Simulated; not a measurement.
# What BaH2 (model cell, started as rutile) distorts into, part 3 of 3

Wanted: the energy along a soft mode of BaH2 (model cell, started as rutile) and the structure at the end.

DFT PBEsol, scalar-relativistic, plane waves, PAW.

So far. Step 4 (The mode frozen in, largest atomic shift 0.45 Å): The run ends at a pressure of -0.68 GPa, with forces up to 0.27 eV/Å. Step 5 (Energy along the mode, all amplitudes (two of the runs …): The lowest of the steps tried is at 0.45 Å, 1.89 meV/atom below the parent; the bottom of the well need not coincide with a step. The relaxed cell has a, b, c = 4.523, 7.142, 7.562 Å (conventional setting).

The structure was built from a prototype and need not be the compound's stable phase.

### Step 7. Modes of the new phase

A relaxed structure may still be a saddle point, so its zone-centre modes are computed. The response to a homogeneous field gives the Born charges and the dielectric tensor, and its change with displacement the Raman tensors.

File input.yaml:

```yaml
crystal:
  lattice:
    - [5.198547615, -0.1486028435, 0.0]
    - [-0.1486028435, 5.198547615, 0.0]
    - [0.0, 0.0, 4.5227182479]
  atoms:
    - { symbol: Ba, position: [0.0497612354, -0.0497612354, 0.0] }
    - { symbol: Ba, position: [0.5059099682, 0.4940900318, 0.5] }
    - { symbol: H, position: [0.2241130263, 0.4279010725, 0.0] }
    - { symbol: H, position: [0.5720989275, 0.7758869737, 0.0] }
    - { symbol: H, position: [0.8484676164, 0.1515323836, 0.5] }
    - { symbol: H, position: [0.1833919624, 0.8166080376, 0.5] }
kpoints:
  mp_grid: { grid: [4, 4, 6] }
hamiltonian:
  xc: pbesol
scf:
  occupations: { method: fixed }
output:
  eigenvalues: true
phonons:
  method: dfpt
  dielectric: true
  rigid_motions: translations
  raman: true
```

On the command line:

```console
dft run input.yaml --threads 8 --pin off --max-ram 14336MiB --backend cpu --events-out ev --progress --plain --runs-dir out
```

Numbers of over 12 decimals in the logs are rounded to 6 here.

What it wrote:

```text
[...]
Crystal: 6 atoms, lattice volume = 122.126 Å³
Basis set: ecut = 420 eV, 2389 PW (Γ), exchange–correlation on 72×72×64 points (8 copies of the dense FFT grid, shifted against one another)
Bands: 18, of which v1, the nominal top of the filled ones, is band 12 counted from 1 (11 counted from 0)
Symmetry: 4 space group operations
k-points: 52 of 96 (irreducible under 1 space group operation, time reversal used)
[...]
SCF iter   1: F=—  HF=-11789.953987 eV  |F-HF|=—  |Δ(HF+E_count)|=         —  Δρ=5.35e-3  dr2=3.31e-2  ethr=1.77e-3  ⟨swp⟩=5.0  Hψ=4514  notcnv=0  defer=204
[...]
SCF iter   8: F=-11789.945357 eV  HF=-11789.945357 eV  |F-HF|=4.91e-11  |Δ(HF+E_count)|=   1.31e-9  Δρ=2.08e-7  dr2=7.19e-11  ethr=1.00e-12  ⟨swp⟩=14.6  Hψ=8269  notcnv=0
SCF 1 converged in 8 iterations: F = -11789.945357 eV  dr2 = 7.19e-11
[...]
NSCF: frozen V_eff on 2 k-points
[...]
Bands: 13, of which v1, the nominal top of the filled ones, is band 12 counted from 1 (11 counted from 0)
k-points: 80 of 512 (time reversal used)
[...]
Eigensolver: Dense (80 Hₖ)
SCF iter   1: F=—  HF=-11789.943447 eV  |F-HF|=—  |Δ(HF+E_count)|=         —  Δρ=1.62e-4  dr2=8.41e-6  ethr=1.00e-1
[...]
SCF iter   5: F=-11789.943454 eV  HF=-11789.943454 eV  |F-HF|=3.82e-11  |Δ(HF+E_count)|=  7.06e-10  Δρ=1.31e-7  dr2=3.54e-11  ethr=2.44e-12
SCF 1 converged in 5 iterations: F = -11789.943454 eV  dr2 = 3.54e-11
[...]
SCF converged after 8 iterations
Free energy (F): -11789.945357 eV
[...]
Internal energy: -11789.945357 eV  (E = F + TS)
E sigma→0 (E₀):  -11789.945357 eV
Fermi energy:    4.802051 eV
[...]
--- Band table (eV; the first three rows and the last of 52) ---
  k-point 0: bands = [... 8 lower, 0.9311, 2.3010, 3.3403, 4.8021, 7.3643, 7.4734, 8.3849, 8.5928, ... 2 higher]
  k-point 1: bands = [... 8 lower, 1.2456, 2.5410, 3.3176, 4.5474, 7.1279, 7.5006, 8.0603, 8.3485, ... 2 higher]
  k-point 2: bands = [... 8 lower, 1.9702, 2.9326, 3.2550, 4.1090, 6.9206, 7.5137, 7.9661, 7.9936, ... 2 higher]
  k-point 51: bands = [... 8 lower, 3.0841, 3.4271, 3.4936, 3.5708, 6.8085, 6.8712, 8.8921, 9.1601, ... 2 higher]
[...]
ASR residual: 9.664e-5 → 0.000e0 eV/Å²; symmetrization residual: 8.423e-7 eV/Å²
  ASR residual per site (eV/Å²): 3.20e-5 9.36e-5 2.96e-5 2.96e-5 9.66e-5 9.21e-5
[...]
ε∞ (high-frequency dielectric tensor):
        4.225903     0.131852    -0.000000
        0.131852     4.225903     0.000000
       -0.000000     0.000000     4.450552
[...]
Born effective charges Z* (e; rows j = field, columns β = displacement):
    site 0:
         1.85411   -0.03978   -0.00000
        -0.03978    1.85411   -0.00000
        -0.00000   -0.00000    2.26739
    site 1:
         2.26003    0.11525   -0.00000
         0.11525    2.26003   -0.00000
        -0.00000   -0.00000    2.50484
    site 2:
        -0.81953   -0.11697    0.00000
        -0.09427   -1.13033    0.00000
         0.00000    0.00000   -1.15846
    site 3:
        -1.13033   -0.09427    0.00000
        -0.11697   -0.81953    0.00000
         0.00000    0.00000   -1.15846
    site 4:
        -1.15938    0.02927    0.00000
         0.02927   -1.15938   -0.00000
         0.00000   -0.00000   -1.21274
    site 5:
        -1.00490    0.10649    0.00000
         0.10649   -1.00490   -0.00000
         0.00000   -0.00000   -1.24258
  Z* charge neutrality: 1.197e-3 e pre-enforcement
[...]
optical modes at Γ without the LO–TO term, one row a degenerate level:
      ω (cm⁻¹)  modes    IR ((D/Å)²/amu)  static Raman (Å⁴/amu)  depolarisation
       -441.27      1            37.0599                 1.6717           0.750
       -210.25      1            18.0878                 0.3101           0.750
         78.85      1             0.2974                 0.7834           0.750
        102.82      1             0.0377                 1.8513           0.093
        110.02      1             2.2698                 0.0349           0.750
        514.10      1           102.5455               106.9584           0.750
        515.78      1             0.4207                59.5252           0.750
        532.22      1            32.9450               328.3641           0.311
        617.36      1             7.2346                 6.0281           0.750
        631.59      1             0.0000               172.9088           0.750
        748.57      1            46.0865                95.4347           0.750
        806.73      1            54.9001               134.3133           0.013
        895.01      1             5.9596               283.0486           0.052
       1021.39      1            22.2721                49.6822           0.750
       1074.90      1             3.6834               297.3551           0.211
  optical modes at Γ + LO–TO along q̂ = [1.0000, 0.0000, 0.0000]:
      ω (cm⁻¹)  modes    IR ((D/Å)²/amu)  static Raman (Å⁴/amu)  depolarisation
       -390.84      1            18.6481                26.5158           0.729
       -126.74      1            18.6952                18.1981           0.692
         78.85      1             0.2974                 0.7834           0.750
        102.92      1             0.0424                 1.8835           0.092
        137.84      1             9.9325                10.3534           0.649
        514.10      1           102.5455               106.9584           0.750
        515.94      1             0.6881                59.6035           0.729
        572.74      1            16.7390               285.7198           0.230
        617.36      1             7.2346                 6.0281           0.750
        631.59      1             0.0000               172.9088           0.750
        771.52      1            49.8897                90.0523           0.302
        882.78      1             6.9545               346.0040           0.031
        956.09      1            67.5966                40.1430           0.724
       1021.39      1            22.2721                49.6822           0.750
       1083.18      1            12.2647               348.6134           0.266
  optical modes at Γ + LO–TO along q̂ = [0.0000, 1.0000, 0.0000]:
      ω (cm⁻¹)  modes    IR ((D/Å)²/amu)  static Raman (Å⁴/amu)  depolarisation
       -390.84      1            18.6481                26.5158           0.729
       -126.74      1            18.6952                18.1981           0.692
         78.85      1             0.2974                 0.7834           0.750
        102.92      1             0.0424                 1.8835           0.092
        137.84      1             9.9325                10.3534           0.649
        514.10      1           102.5455               106.9584           0.750
        515.94      1             0.6881                59.6035           0.729
        572.74      1            16.7390               285.7198           0.230
        617.36      1             7.2346                 6.0281           0.750
        631.59      1             0.0000               172.9088           0.750
[...]
optical modes at Γ + LO–TO along q̂ = [0.0000, 0.0000, 1.0000]:
      ω (cm⁻¹)  modes    IR ((D/Å)²/amu)  static Raman (Å⁴/amu)  depolarisation
[...]
102.82      1             0.0377                 1.8513           0.093
        110.02      1             2.2698                 0.0349           0.750
        515.78      1             0.4207                59.5252           0.750
        532.22      1            32.9450               328.3641           0.311
        608.67      1             0.8919                31.4989           0.750
        631.59      1             0.0000               172.9088           0.750
        748.57      1            46.0865                95.4347           0.750
        794.48      1            64.3393                38.9756           0.750
        806.73      1            54.9001               134.3133           0.013
        895.01      1             5.9596               283.0486           0.052
       1074.90      1             3.6834               297.3551           0.211
       1098.14      1            67.0782                61.0201           0.750
```

Wall time 98 s (8 threads of Arm Neoverse V2, shared host); peak memory 2.1 GiB; 12 min of CPU time.

This step gave:

```
sum-rule residual before enforcement                    : 9.66e-5 eV/Å²
miss of the charge sum rule                             : 0.001197 e
estimated error of the dielectric tensor                : 0.01118
estimated error of the Born charges                     : 0.01091 e
point group                                             : mm2
highest optical mode at the zone centre (no LO-TO term) : 1075 cm⁻¹
lowest optical zone-centre mode                         : -441.3 cm⁻¹
mean high-frequency dielectric constant                 : 4.301
largest Born charge (third of the trace)                : 2.342 e
top of the zone-centre spectrum with the field          : 1098 cm⁻¹
```

Without the LO-TO term. Patterns of degenerate modes are one choice out of their space. The modes at Γ (shares of kinetic energy by element, %) (negative means imaginary):

| mode | frequency (cm⁻¹) | symmetry | Ba % | H % |
| --- | --- | --- | --- | --- |
| 1 | -441.3 | B2 | 1 | 99 |
| 2 | -210.2 | B2 | 10 | 90 |
| 3 | 0.0 | acoustic | 99 | 1 |
| 4 | 0.0 | acoustic | 99 | 1 |
| 5 | 0.0 | acoustic | 99 | 1 |
| 6 | 78.8 | B1 | 100 | 0 |
| 7 | 102.8 | A1 | 100 | 0 |
| 8 | 110.0 | B2 | 90 | 10 |
| 9 | 514.1 | B1 | 1 | 99 |
| 10 | 515.8 | B2 | 0 | 100 |
| 11 | 532.2 | A1 | 1 | 99 |
| 12 | 617.4 | B1 | 0 | 100 |
| 13 | 631.6 | A2 | 0 | 100 |
| 14 | 748.6 | B2 | 1 | 99 |
| 15 | 806.7 | A1 | 1 | 99 |
| 16 | 895.0 | A1 | 0 | 100 |
| 17 | 1021.4 | B1 | 0 | 100 |
| 18 | 1074.9 | A1 | 0 | 100 |

Displacements in mode 1 (-441.3 cm⁻¹), the largest set to 1:
```
Ba1  0.00  0.00  0.00
Ba2 -0.01 -0.01  0.00
H3  -0.10  0.11  0.00
H4   0.11 -0.10  0.00
H5   0.37  0.37  0.00
H6   1.00  1.00  0.00
```

Displacements in mode 16 (895.0 cm⁻¹), the largest set to 1:
```
Ba1  0.00  0.00  0.00
Ba2  0.00  0.00  0.00
H3  -0.72 -1.00  0.00
H4   1.00  0.72  0.00
H5  -0.02  0.02  0.00
H6   0.14 -0.14  0.00
```

Optical modes at the zone centre, without and with the macroscopic field of the longitudinal modes; each column is sorted by frequency, so a row need not hold one and the same mode. Modes with and without the field, by row:

| rank among optical modes | no field (cm⁻¹) | q along (1, 0, 0) (cm⁻¹) | q along (0, 0, 1) (cm⁻¹) |
| --- | --- | --- | --- |
| 1 | -441.3 | -390.8 | -441.3 |
| 2 | -210.2 | -126.7 | -210.2 |
| 3 | 78.8 | 78.8 | 81.5 |
| 4 | 102.8 | 102.9 | 102.8 |
| 5 | 110 | 137.8 | 110 |
| 6 | 514.1 | 514.1 | 515.8 |
| 7 | 515.8 | 515.9 | 532.2 |
| 8 | 532.2 | 572.7 | 608.7 |
| 9 | 617.4 | 617.4 | 631.6 |
| 10 | 631.6 | 631.6 | 748.6 |
| 11 | 748.6 | 771.5 | 794.5 |
| 12 | 806.7 | 882.8 | 806.7 |
| 13 | 895 | 956.1 | 895 |
| 14 | 1021 | 1021 | 1075 |
| 15 | 1075 | 1083 | 1098 |

Born charge (rows field, columns displacement) (e), principal values of the symmetric part by kind of site:

| atom | atoms with these values | low | middle | high | mean |
| --- | --- | --- | --- | --- | --- |
| Ba1 | 1 | 1.81 | 1.89 | 2.27 | 1.99 |
| Ba2 | 1 | 2.14 | 2.38 | 2.50 | 2.34 |
| H3 | 2 | -1.16 | -1.16 | -0.79 | -1.04 |
| H5 | 1 | -1.21 | -1.19 | -1.13 | -1.18 |
| H6 | 1 | -1.24 | -1.11 | -0.90 | -1.08 |

In full for Ba1:

```
 1.85 -0.04  0.00
-0.04  1.85  0.00
 0.00  0.00  2.27
```

High-frequency dielectric tensor:

```
4.23 0.13 0.00
0.13 4.23 0.00
0.00 0.00 4.45
```

Transverse modes; imaginary modes are left out. Lines of the infrared spectrum (strongest = 100):

| position (cm⁻¹) | label | relative intensity |
| --- | --- | --- |
| 79 | B1 | 0.3 |
| 103 | A1 | 0.0 |
| 110 | B2 | 2.2 |
| 514 | B1 | 100 |
| 516 | B2 | 0.4 |
| 532 | A1 | 32 |
| 617 | B1 | 7.1 |
| 632 | A2 | 0.0 |
| 749 | B2 | 45 |
| 807 | A1 | 54 |
| 895 | A1 | 5.8 |
| 1021 | B1 | 22 |
| 1075 | A1 | 3.6 |

Activity x (w_L - w)^4 (n + 1)/w, 532 nm, 300 K; imaginary modes are left out; the tensors are static ones, while 532 nm light lies above the computed direct gap, where resonance would change the heights; modes without the macroscopic field alone. Raman lines, with heights relative to the strongest:

| position (cm⁻¹) | label | relative intensity |
| --- | --- | --- |
| 79 | B1 | 5.2 |
| 103 | A1 | 7.6 |
| 110 | B2 | 0.1 |
| 514 | B1 | 34 |
| 516 | B2 | 19 |
| 532 | A1 | 100 |
| 617 | B1 | 1.5 |
| 632 | A2 | 42 |
| 749 | B2 | 19 |
| 807 | A1 | 24 |
| 895 | A1 | 44 |
| 1021 | B1 | 6.6 |
| 1075 | A1 | 37 |

Before it was imposed, the acoustic sum rule was missed by 9.7e-5 eV/Å² and the charge sum rule by 0.0012 e. Small misses are needed for a sound result but don't prove that mesh and cutoff are converged. The lowest optical mode is imaginary, 441.3i cm⁻¹, so the energy falls along it.

The log warns of the k mesh: “the force constants stand on the 4×4×6 k-mesh, whose period is 13.93 times the interband length at k = (0.0000, 0.0000, 0.0000), direct gap 2.562 eV, under 14: take them and everything formed from them as unconverged”.

### Step 8. What came out

```
unstable mode of the parent                                                      : q = (0, 0, 0), 187i cm⁻¹
depth at the lowest point sampled                                                : 1.89 meV/atom
largest atomic shift at that point                                               : 0.45 Å
space group reached (within 0.01 Å)                                              : Amm2
energy gained over the parent (first relaxation, on the mesh of the frozen mode) : 28.0 meV/atom
volume per atom, phase reached                                                   : 20.4 Å³
gap on the k-mesh, phase reached                                                 : 1.34 eV
lowest optical zone-centre mode, phase reached                                   : -441 cm⁻¹
highest optical mode at the zone centre (no LO-TO term), phase reached           : 1075 cm⁻¹
```

In words: Along this mode the structure falls into Amm2, 28.0 meV/atom below the parent. At the parent's cell the well is 1.887 meV/atom deep on the steps tried, with its lowest point at a shift of 0.45 Å. Relaxing atoms and cell changes the gain by +26.12 meV/atom against the lowest step (energies at zero smearing). Most of the total comes from this relaxation. The new phase still has an imaginary mode at the zone centre of its cell, so it is a saddle point on the way to a lower structure. Of the 4 patterns followed to their end from this parent, this one ends 154 meV/atom above the lowest, P4/nmm. Each path keeps the symmetry of its pattern, so a lower phase may lie along a pattern not tried. With the field response the log warns that the k mesh is coarse for the force constants too, so the frequencies may not be converged. The q mesh is too sparse to interpolate, so only the solved wavevectors are given. The program warns that the interpolation holds no quadrupole term, so branches close to Γ can be off in this crystal. The volume moved by more than a tenth on the k mesh of the start, so the energy gain is rough. Spin-orbit coupling is left out, which can matter for the heavy elements here. The starting cell was built on a prototype and not taken from a measurement, so the phase need not exist.

[Logs are printed without paths, hosts, clocks, repeated set-up lines and the standing remarks that a program may print on its own settings, such as how far it seeks lower states.]

[Hosts, paths, dates, database ids (printed as entryN), source tags and the programs' standing remarks are cut or masked in the printed files.]
